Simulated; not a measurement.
## 1 ML Ni on Ir(001), 1 substrate layers: parallel and opposed starts

Aim: find out whether 1 ML Ni on Ir(001), 1 substrate layers carries moments, and which collinear order costs least.

Method: PBE; plane-wave spin-polarised DFT, collinear, PAW, self-consistent single point; PAW set soft_1.

This is a report of a sequence of runs, with most program output left out.

## (1) Starting point

The cell holds 2 atoms: 1 Ir and 1 Ni. Its edges and angles: a = 2.709 Å, b = 2.709 Å, c = 15.750 Å, α = 90.0°, β = 90.0°, γ = 90.0°. pseudomorphic film on a typed substrate lattice, hard-sphere layer spacings, unrelaxed, 14 A of vacuum. Vacuum lies along c.

## (2) Run 1 (ferro +)

The first start has every moment pointing the same way.

Contents of input.yaml:

```yaml
crystal:
  lattice:
    - [2.709068, 0.0, 0.0]
    - [0.0, 2.709068, 0.0]
    - [0.0, 0.0, 15.749881]
  atoms:
    - { symbol: Ir, position: [0.0, 0.0, 0.444448] }
    - { symbol: Ni, position: [0.5, 0.5, 0.555552], spin: 1.0 }
magnetization:
  spin_polarized: true
kpoints:
  mp_grid: { grid: [16, 16, 1] }
hamiltonian:
  xc: pbe
  pseudopotentials: { kind: paw, paw: { folder: soft_1 } }
scf:
  occupations: { method: fermi_dirac, width: 0.1 }
  lower_state_search: "off"
checkpoint:
  write: ground.run
  compress: false
  write_wavefunctions: false
  write_every: 100000
```

Launch:

```bash
> dft run input.yaml --threads 4 --pin off --max-ram 8192MiB --backend cpu --events-out ev --progress --plain --runs-dir out
```

The job ended after 8.7 s (4 threads of Intel Xeon Platinum 8488C (Sapphire Rapids), shared host; peak memory 0.59 GiB).

Site moment by atom:

```tsv
atom	site moment (μB)
Ir1	0.177
Ni2	0.288
```

The run ends ferromagnetic, with moments up to 0.288 μB.

## (3) Start 2: antiferro q=(1/2,1/2,0) +−

Wavevectors q are in fractions of the reciprocal vectors of the first cell as typed.

Now an order with opposed moments, at the same cutoff and smearing.

This order needs a doubled cell of 4 atoms.

input.yaml, the sections that differ from step 2:

```yaml
crystal:
  lattice:
    - [5.418136, 0.0, 0.0]
    - [2.709068, 2.709068, 0.0]
    - [0.0, 0.0, 15.749881]
  atoms:
    - { symbol: Ir, position: [0.0, 0.0, 0.444448] }
    - { symbol: Ir, position: [0.5, 0.0, 0.444448] }
    - { symbol: Ni, position: [0.0, 0.5, 0.555552], spin: 1.0 }
    - { symbol: Ni, position: [0.5, 0.5, 0.555552], spin: -1.0 }
kpoints:
  mp_grid: { grid: [8, 16, 1] }
# magnetization, hamiltonian, scf, checkpoint: as in step 2
```

Elapsed: 11 s, on 4 threads; peak memory 0.74 GiB.

The site moment vanishes on all atoms.

The run ends non-magnetic by the rule used here (no moment over 0.15 μB; the largest is 0.000), 0.115 meV an atom above the first run in free energy.

## (4) Order 3, typed as antiferro q=(0,1/2,0) +−

The density is converged from the given moments; the state reached depends on that start.

This order needs a doubled cell of 4 atoms.

This run holds the same structure in another cell (a 5.418 → 2.709 Å, b 3.831 → 5.418 Å, γ 45.0 → 90.0°).

input.yaml, the sections that differ from step 3:

```yaml
crystal:
  lattice:
    - [2.709068, 0.0, 0.0]
    - [0.0, 5.418136, 0.0]
    - [0.0, 0.0, 15.749881]
  atoms:
    - { symbol: Ir, position: [0.0, 0.0, 0.444448] }
    - { symbol: Ir, position: [0.0, 0.5, 0.444448] }
    - { symbol: Ni, position: [0.5, 0.25, 0.555552], spin: 1.0 }
    - { symbol: Ni, position: [0.5, 0.75, 0.555552], spin: -1.0 }
kpoints:
  mp_grid: { grid: [16, 8, 1] }
# magnetization, hamiltonian, scf, checkpoint: as in step 3
```

The job ended after 16 s (4 threads; peak memory 0.9 GiB).

The site moment vanishes on all atoms.

The run ends non-magnetic by the rule used here (no moment over 0.15 μB; the largest is 0.000), 0.116 meV an atom above the first run in free energy.

## (5) Energies of the orders

Lowest of the starts tried; no proof of the ground state; «order kept» is no where a typed moment turned over or fell under 0.15 μB. Ranking, by row:

```tsv
typed order	final state	order kept	energy over the lowest (meV an atom)	energy (meV a magnetic atom)	largest moment (μB)	net moment (μB a cell)	atoms
ferro +	ferromagnetic	yes	0	0	0.288	0.484	2
antiferro q=(1/2,1/2,0) +-	non-magnetic	no	0.115	0.23	0	0	4
antiferro q=(0,1/2,0) +-	non-magnetic	no	0.116	0.232	0	0	4
```

## (6) Summary of results

* lowest state found: ferromagnetic (typed ferro +)
* largest site moment in that state: 0.288 μB
* net moment a cell in that state: 0.48 μB
* next state: non-magnetic, 0.230 meV a magnetic atom higher

What this shows: Of the runs that finished, the ferromagnetic state from the start «ferro +» lies lowest, with moments up to 0.288 μB, 0.23 meV a magnetic atom below the next, a non-magnetic state. That difference is the free energy gained by forming the moments at this smearing; at zero width it is larger. 2 of 3 starts lost or turned typed moments, so their energies belong to the state reached, not the one typed. A coupling run on the lowest state with moments reads a negative rotation (-2.1 meV a cell at q = (0.21, 0.21, 0.00) of its cell, a point of a coarse mesh), so another order, collinear or not, may lie lower; for orders in the ranking the self-consistent energies outweigh this reading. These are free energies at a smearing of 0.1 eV.

**Limits.** Only free energies at a smearing of 0.1 eV are compared; with states at the Fermi level the differences shift at zero width. Only the starts of this study were tried, which is no proof of the ground state: further patterns and wavevectors are not in the ranking. The program's own search for lower states was off in the run that this rests on.

[Logs and program files are shortened in this print: banners, set-up blocks, solver, clock and traceback lines can be left out without a mark of their own.]

[Logs are printed without paths, hosts, clocks, repeated set-up lines and the standing remarks that a program may print on its own settings, such as how far it seeks lower states.]

[Hosts, paths, dates, database ids (printed as entryN), source tags and the programs' standing remarks are cut or masked in the printed files.]

[Where a cell is said to come from a database of computed structures, the database is the Materials Project.]
